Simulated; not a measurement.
# What a defect does to tunnelling through Ag/AlN/Ag, part 2 of 6

The clean Ag/AlN/Ag junction against two with a defect, one in every cell. Both electrodes are Ag fcc(001) sqrt2 x sqrt2; the barrier is AlN rock salt(001) sqrt2 x sqrt2 (non-polar). In the first transport cell, after relaxation, the nearest pair of electrode and barrier is Ag–N at 2.57 Å, along the normal, at the lower face and Ag–N at 2.57 Å, along the normal, at the upper one. The defect repeats every 4.2 Å in its plane, so the defects form a dense ordered sheet. All share a net of side 4.15 Å, which strains the lower electrode by +0.0 % and the barrier by +2.0 %, against typed lattice constants near PBE's. The first steps treat the bulk electrodes alone.

PBE DFT, plane waves, PAW files (the session's first sound run).

So far: The structure; The strained electrode.

### 3. Relaxing the interfaces, 32 atoms, spin none, start network

System of this step: Ag/AlN/Ag. The cell holds 32 atoms: 16 Ag, 8 N and 8 Al. Cell: a = 4.150 Å, b = 4.150 Å, c = 38.891 Å, α = 90.0°, β = 90.0°, γ = 90.0°. Vacuum lies along c.

Tunnelling depends exponentially on distance, so the interfaces are relaxed first. A short slab in vacuum serves: only the barrier and the layers next to it are taken over, and later cells can add or drop layers in the barrier's middle. The dipole correction removes the field that unlike faces would set up across the vacuum.

Contents of input.yaml:

```yaml
crystal:
  lattice:
    - [4.15, 0.0, 0.0]
    - [0.0, 4.15, 0.0]
    - [0.0, 0.0, 38.891]
  atoms:
    - { symbol: Ag, position: [0.5, 0.0, 0.205703119] }
    - { symbol: Ag, position: [0.0, 0.5, 0.205703119] }
    - { symbol: Ag, position: [0.0, 0.0, 0.2590573655] }
    - { symbol: Ag, position: [0.5, 0.5, 0.2590573655] }
    - { symbol: Ag, position: [0.5, 0.0, 0.3124116119] }
    - { symbol: Ag, position: [0.0, 0.5, 0.3124116119] }
    - { symbol: Ag, position: [0.0, 0.0, 0.3657658584] }
    - { symbol: Ag, position: [0.5, 0.5, 0.3657658584] }
    - { symbol: "N", position: [0.0, 0.0, 0.422591345] }
    - { symbol: "N", position: [0.5, 0.5, 0.422591345] }
    - { symbol: Al, position: [0.5, 0.0, 0.422591345] }
    - { symbol: Al, position: [0.0, 0.5, 0.422591345] }
    - { symbol: "N", position: [0.5, 0.0, 0.474197115] }
    - { symbol: "N", position: [0.0, 0.5, 0.474197115] }
    - { symbol: Al, position: [0.0, 0.0, 0.474197115] }
    - { symbol: Al, position: [0.5, 0.5, 0.474197115] }
    - { symbol: "N", position: [0.0, 0.0, 0.525802885] }
    - { symbol: "N", position: [0.5, 0.5, 0.525802885] }
    - { symbol: Al, position: [0.5, 0.0, 0.525802885] }
    - { symbol: Al, position: [0.0, 0.5, 0.525802885] }
    - { symbol: "N", position: [0.5, 0.0, 0.577408655] }
    - { symbol: "N", position: [0.0, 0.5, 0.577408655] }
    - { symbol: Al, position: [0.0, 0.0, 0.577408655] }
    - { symbol: Al, position: [0.5, 0.5, 0.577408655] }
    - { symbol: Ag, position: [0.5, 0.0, 0.6342341416] }
    - { symbol: Ag, position: [0.0, 0.5, 0.6342341416] }
    - { symbol: Ag, position: [0.0, 0.0, 0.6875883881] }
    - { symbol: Ag, position: [0.5, 0.5, 0.6875883881] }
    - { symbol: Ag, position: [0.5, 0.0, 0.7409426345] }
    - { symbol: Ag, position: [0.0, 0.5, 0.7409426345] }
    - { symbol: Ag, position: [0.0, 0.0, 0.794296881] }
    - { symbol: Ag, position: [0.5, 0.5, 0.794296881] }
kpoints:
  mp_grid: { grid: [6, 6, 1] }
scf:
  occupations: { method: fermi_dirac, width: 0.1 }
  max_iter: 150
hamiltonian:
  xc: pbe
efield:
  axis: 3
  dipole_correction: true
relax:
  f_tol: 0.04
  max_steps: 60
output:
  forces: true
```

Launch:

```sh
$ dft run input.yaml --threads 8 --pin off --max-ram 40960MiB --backend cuda --events-out ev --progress --plain --runs-dir out
```

Numbers of over 12 decimals in the logs are rounded to 6 here.

The log of the run:

```text
[...]
concurrent solve slots: 5 of 8 are kept, ahead of what memory takes: no pass of the eigensolver takes more rounds on 5
[...]
Crystal: 32 atoms, lattice volume = 669.800 Å³
Basis set: ecut = 420 eV, 13025 PW (Γ), exchange–correlation on 60×60×540 points (8 copies of the dense FFT grid, shifted against one another)
Bands: 221, of which v1, the nominal top of the filled ones, is band 184 counted from 1 (183 counted from 0)
Symmetry: 16 space group operations
k-points: 10 of 36
[...]
SCF iter   1: F=—  HF=-128833.595942 eV  |F-HF|=—  |Δ(HF+E_count)|=         —  Δρ=2.92e-3  dr2=1.02e0  ethr=1.77e-3  p=-0.000 e·Å  D=-1.62e-13 V/Å  ΔV_dip=0.00 eV  dr2_dipole=1.68e-10  V_vac-E_F(+/−)=4.06/4.06 eV  ⟨swp⟩=7.8  Hψ=9099  notcnv=0  defer=111
efield: sawtooth ramp at fractional position 0.9500 (placed from the atoms, in the widest stretch of the axis that holds none; the zero of the levels goes with the place), width 0.1000; the density the first Hamiltonian is built on has a dipole p = -0.000 e·Å; the dipole correction subtracts the counter field D = -1.62e-13 V/Å, which shifts the + side's vacuum level by +0.00 eV against the − side's; the planar-averaged density in the ramp window peaks in size at 3.0e-5 e/Å³
[...]
SCF iter   2: F=—  HF=-128833.598927 eV  |F-HF|=—  |Δ(HF+E_count)|=   2.98e-3  Δρ=2.91e-3  dr2=1.22e-1  ethr=2.78e-4  p=-0.000 e·Å  D=-8.51e-6 V/Å  ΔV_dip=0.00 eV  dr2_dipole=1.93e-7  V_vac-E_F(+/−)=4.25/4.25 eV  ⟨swp⟩=2.2  Hψ=3277  notcnv=0  defer=212
[...]
SCF iter   6: F=-128833.584062 eV  HF=-128833.584064 eV  |F-HF|=1.67e-6  |Δ(HF+E_count)|=   9.58e-6  Δρ=2.11e-5  dr2=3.77e-6  ethr=1.09e-8  p=-0.000 e·Å  D=-8.38e-8 V/Å  ΔV_dip=0.00 eV  dr2_dipole=8.04e-10  V_vac-E_F(+/−)=4.22/4.22 eV  ⟨swp⟩=4.1  Hψ=7002  notcnv=0
SCF 1 converged in 6 iterations: F = -128833.584062 eV  dr2 = 3.77e-6
[...]
relax step   1: F+E_penalty+E_count = -128833.58406214 eV  Δ(F+E_penalty+E_count) = +0.000e0 eV  max|allowed force component| = 1.396e0 eV/Å  Δτ_max = 0.0000 Å  (6 SCF iters, dr2 threshold 4.00e-5 eV, accepted)
[...]
SCF 2 converged in 6 iterations: F = -128834.120479 eV  dr2 = 8.62e-6
relax step   2: F+E_penalty+E_count = -128834.12047928 eV  Δ(F+E_penalty+E_count) = -5.364e-1 eV  max|allowed force component| = 4.979e-1 eV/Å  Δτ_max = 0.1454 Å  (6 SCF iters, dr2 threshold 1.00e-4 eV, accepted)
[...]
SCF 3 converged in 7 iterations: F = -128834.199931 eV  dr2 = 1.86e-6
relax step   3: F+E_penalty+E_count = -128834.19993053 eV  Δ(F+E_penalty+E_count) = -7.945e-2 eV  max|allowed force component| = 8.367e-1 eV/Å  Δτ_max = 0.1598 Å  (7 SCF iters, dr2 threshold 1.55e-5 eV, accepted)
[...]
relax step   4: F+E_penalty+E_count = -128834.32741219 eV  Δ(F+E_penalty+E_count) = -1.275e-1 eV  max|allowed force component| = 6.523e-2 eV/Å  Δτ_max = 0.0778 Å  (6 SCF iters, dr2 threshold 8.91e-5 eV, accepted)
[...]
relax step   5: F+E_penalty+E_count = -128834.32829610 eV  Δ(F+E_penalty+E_count) = -8.839e-4 eV  max|allowed force component| = 5.133e-2 eV/Å  Δτ_max = 0.0130 Å  (7 SCF iters, accepted)
[...]
SCF 6 converged in 7 iterations: F = -128834.328816 eV  dr2 = 5.18e-9
relax step   6: F+E_penalty+E_count = -128834.32881648 eV  Δ(F+E_penalty+E_count) = -5.204e-4 eV  max|allowed force component| = 1.207e-3 eV/Å  Δτ_max = 0.0030 Å  (7 SCF iters, accepted)
SCF converged after 7 iterations
[...]
E_nonlocal   = 1715.780601
  E_hartree    = 211498.965072
  E_xc         = -3764.658668
  E_vxc        = -4612.268326  (∫ρ·V_xc dr)
  E_paw        = -67191.262187  (= ΣΔE_a)
  E_vpaw       = -6771.689058  (= ΣTr[D̂ρ^β])
  E_aug_tail   = 0.005991  (compensation charges beyond the density's cutoff)
  E_efield     = 0.000000  (sawtooth field / dipole correction)
  E_vefield    = -0.000000  (∫n·V_field dr)
  E_ewald      = 148739.616883
  E_smearing   = -0.185987  (= −TS)
  E_closure    = 0.000000  (closes the sum)
  Σ components = -128834.328816   (vs F -128834.328816, Δ=0.00e0)
--- Forces (eV/Å), atoms counted from 1 ---
  atom   1  Ag     0.00000000     0.00000000    -0.00033684
  atom   2  Ag     0.00000000    -0.00000000    -0.00033684
  atom   3  Ag     0.00000000     0.00000000    -0.00107643
  atom   4  Ag     0.00000000     0.00000000    -0.00107643
  atom   5  Ag    -0.00000000    -0.00000000    -0.00018891
  atom   6  Ag    -0.00000000     0.00000000    -0.00018891
  atom   7  Ag     0.00000000     0.00000000     0.00019174
  atom   8  Ag     0.00000000     0.00000000     0.00019174
  atom   9  N     -0.00000000     0.00000000    -0.00097001
  atom  10  N     -0.00000000     0.00000000    -0.00097001
  atom  11  Al    -0.00000000     0.00000000    -0.00036663
  atom  12  Al     0.00000000     0.00000000    -0.00036663
  atom  13  N     -0.00000000    -0.00000000     0.00069362
  atom  14  N     -0.00000000    -0.00000000     0.00069362
  atom  15  Al    -0.00000000     0.00000000     0.00120699
  atom  16  Al    -0.00000000     0.00000000     0.00120699
  atom  17  N     -0.00000000     0.00000000    -0.00069906
  atom  18  N     -0.00000000     0.00000000    -0.00069906
  atom  19  Al    -0.00000000     0.00000000    -0.00120344
  atom  20  Al    -0.00000000     0.00000000    -0.00120344
  atom  21  N     -0.00000000    -0.00000000     0.00097936
  atom  22  N     -0.00000000    -0.00000000     0.00097936
  atom  23  Al    -0.00000000     0.00000000     0.00035960
  atom  24  Al    -0.00000000    -0.00000000     0.00035960
  atom  25  Ag     0.00000000     0.00000000    -0.00019257
  atom  26  Ag     0.00000000     0.00000000    -0.00019257
  atom  27  Ag    -0.00000000    -0.00000000     0.00018860
  atom  28  Ag    -0.00000000    -0.00000000     0.00018860
  atom  29  Ag     0.00000000    -0.00000000     0.00107662
  atom  30  Ag     0.00000000    -0.00000000     0.00107662
  atom  31  Ag    -0.00000000     0.00000000     0.00033684
  atom  32  Ag    -0.00000000     0.00000000     0.00033684
  max |Σ_I F_I| component: 1.01e-6 eV/Å
--- Relaxed structure (6 steps of the walk, 6 accepted, 0 SCFs on fresh bases) ---
  F+E_penalty+E_count = -128834.32881648 eV   max|allowed force component| = 1.207e-3 eV/Å
  atoms:
    - { symbol: Ag, position: [0.5, 0, 0.198233] }
    - { symbol: Ag, position: [0, 0.5, 0.198233] }
    - { symbol: Ag, position: [0, 0, 0.250376] }
    - { symbol: Ag, position: [0.5, 0.5, 0.250376] }
    - { symbol: Ag, position: [0.5, 0, 0.303838] }
    - { symbol: Ag, position: [0, 0.5, 0.303838] }
    - { symbol: Ag, position: [0, 0, 0.356093] }
    - { symbol: Ag, position: [0.5, 0.5, 0.356093] }
    - { symbol: N, position: [0, 0, 0.422208] }
    - { symbol: N, position: [0.5, 0.5, 0.422208] }
    - { symbol: Al, position: [0.5, 0, 0.422516] }
    - { symbol: Al, position: [0, 0.5, 0.422516] }
    - { symbol: N, position: [0.5, 0, 0.474199] }
    - { symbol: N, position: [0, 0.5, 0.474199] }
    - { symbol: Al, position: [0, 0, 0.474192] }
    - { symbol: Al, position: [0.5, 0.5, 0.474192] }
    - { symbol: N, position: [0, 0, 0.525801] }
    - { symbol: N, position: [0.5, 0.5, 0.525801] }
    - { symbol: Al, position: [0.5, 0, 0.525808] }
    - { symbol: Al, position: [0, 0.5, 0.525808] }
    - { symbol: N, position: [0.5, 0, 0.577792] }
    - { symbol: N, position: [0, 0.5, 0.577792] }
    - { symbol: Al, position: [0, 0, 0.577484] }
    - { symbol: Al, position: [0.5, 0.5, 0.577484] }
    - { symbol: Ag, position: [0.5, 0, 0.643907] }
    - { symbol: Ag, position: [0, 0.5, 0.643907] }
    - { symbol: Ag, position: [0, 0, 0.696162] }
    - { symbol: Ag, position: [0.5, 0.5, 0.696162] }
    - { symbol: Ag, position: [0.5, 0, 0.749624] }
    - { symbol: Ag, position: [0, 0.5, 0.749624] }
    - { symbol: Ag, position: [0, 0, 0.801767] }
    - { symbol: Ag, position: [0.5, 0.5, 0.801767] }
```

The job ended after 5 s (1 × NVIDIA GB200 with 8 threads of Arm Neoverse V2, shared host; peak memory 1.3 GiB).

The steps of the relaxation:

| step | energy less that of the first step (eV) | largest force component (eV/Å) |
| --- | --- | --- |
| 1 | 0.0000 | 1.3958 |
| 2 | -0.5364 | 0.4979 |
| 3 | -0.6159 | 0.8367 |
| 4 | -0.7434 | 0.0652 |
| 5 | -0.7442 | 0.0513 |
| 6 | -0.7448 | 0.0012 |

The run keeps the 16 symmetry operations that it works with, so distortions that break them were not tested.

The atoms that moved most (Å):

| atom | dx | dy | dz | length |
| --- | --- | --- | --- | --- |
| Ag25 | 0.000 | 0.000 | 0.376 | 0.376 |
| Ag26 | 0.000 | 0.000 | 0.376 | 0.376 |
| Ag7 | 0.000 | 0.000 | -0.376 | 0.376 |
| Ag8 | 0.000 | 0.000 | -0.376 | 0.376 |
| Ag30 | 0.000 | 0.000 | 0.338 | 0.338 |
| Ag29 | 0.000 | 0.000 | 0.338 | 0.338 |
| Ag4 | 0.000 | 0.000 | -0.338 | 0.338 |
| Ag3 | 0.000 | 0.000 | -0.338 | 0.338 |

The relaxed structure:

```cif
data_structure
_symmetry_space_group_name_H-M 'P 1'
_symmetry_Int_Tables_number 1
_cell_length_a 4.1500
_cell_length_b 4.1500
_cell_length_c 38.8910
_cell_angle_alpha 90.000
_cell_angle_beta 90.000
_cell_angle_gamma 90.000
_cell_volume 669.80
loop_
_atom_site_label
_atom_site_type_symbol
_atom_site_fract_x
_atom_site_fract_y
_atom_site_fract_z
_atom_site_occupancy
Ag1 Ag 0.50000 0.00000 0.19823 1
Ag2 Ag 0.00000 0.50000 0.19823 1
Ag3 Ag 0.00000 0.00000 0.25038 1
Ag4 Ag 0.50000 0.50000 0.25038 1
Ag5 Ag 0.50000 0.00000 0.30384 1
Ag6 Ag 0.00000 0.50000 0.30384 1
Ag7 Ag 0.00000 0.00000 0.35609 1
Ag8 Ag 0.50000 0.50000 0.35609 1
N9 N 0.00000 0.00000 0.42221 1
N10 N 0.50000 0.50000 0.42221 1
Al11 Al 0.50000 0.00000 0.42252 1
Al12 Al 0.00000 0.50000 0.42252 1
N13 N 0.50000 0.00000 0.47420 1
N14 N 0.00000 0.50000 0.47420 1
Al15 Al 0.00000 0.00000 0.47419 1
Al16 Al 0.50000 0.50000 0.47419 1
N17 N 0.00000 0.00000 0.52580 1
N18 N 0.50000 0.50000 0.52580 1
Al19 Al 0.50000 0.00000 0.52581 1
Al20 Al 0.00000 0.50000 0.52581 1
N21 N 0.50000 0.00000 0.57779 1
N22 N 0.00000 0.50000 0.57779 1
Al23 Al 0.00000 0.00000 0.57748 1
Al24 Al 0.50000 0.50000 0.57748 1
Ag25 Ag 0.50000 0.00000 0.64391 1
Ag26 Ag 0.00000 0.50000 0.64391 1
Ag27 Ag 0.00000 0.00000 0.69616 1
Ag28 Ag 0.50000 0.50000 0.69616 1
Ag29 Ag 0.50000 0.00000 0.74962 1
Ag30 Ag 0.00000 0.50000 0.74962 1
Ag31 Ag 0.00000 0.00000 0.80177 1
Ag32 Ag 0.50000 0.50000 0.80177 1
```

Numbers from this step:

- free energy: -128834.3288 eV
- Fermi energy: 8.128 eV
- work function, upper face: 4.129 eV
- work function, lower face: 4.129 eV
- dipole moment: 4.90e-6 e·Å
- dipole field: 1.32e-6 V/Å

The largest force component on a free atom ends at 0.0012 eV/Å. The work functions of the outer faces are 4.13 and 4.13 eV.

(Continued in part 3 of 6.)

[Logs are printed without paths, hosts, clocks, repeated set-up lines and the standing remarks that a program may print on its own settings, such as how far it seeks lower states.]

[Hosts, paths, dates, database ids (printed as entryN), source tags and the programs' standing remarks are cut or masked in the printed files.]
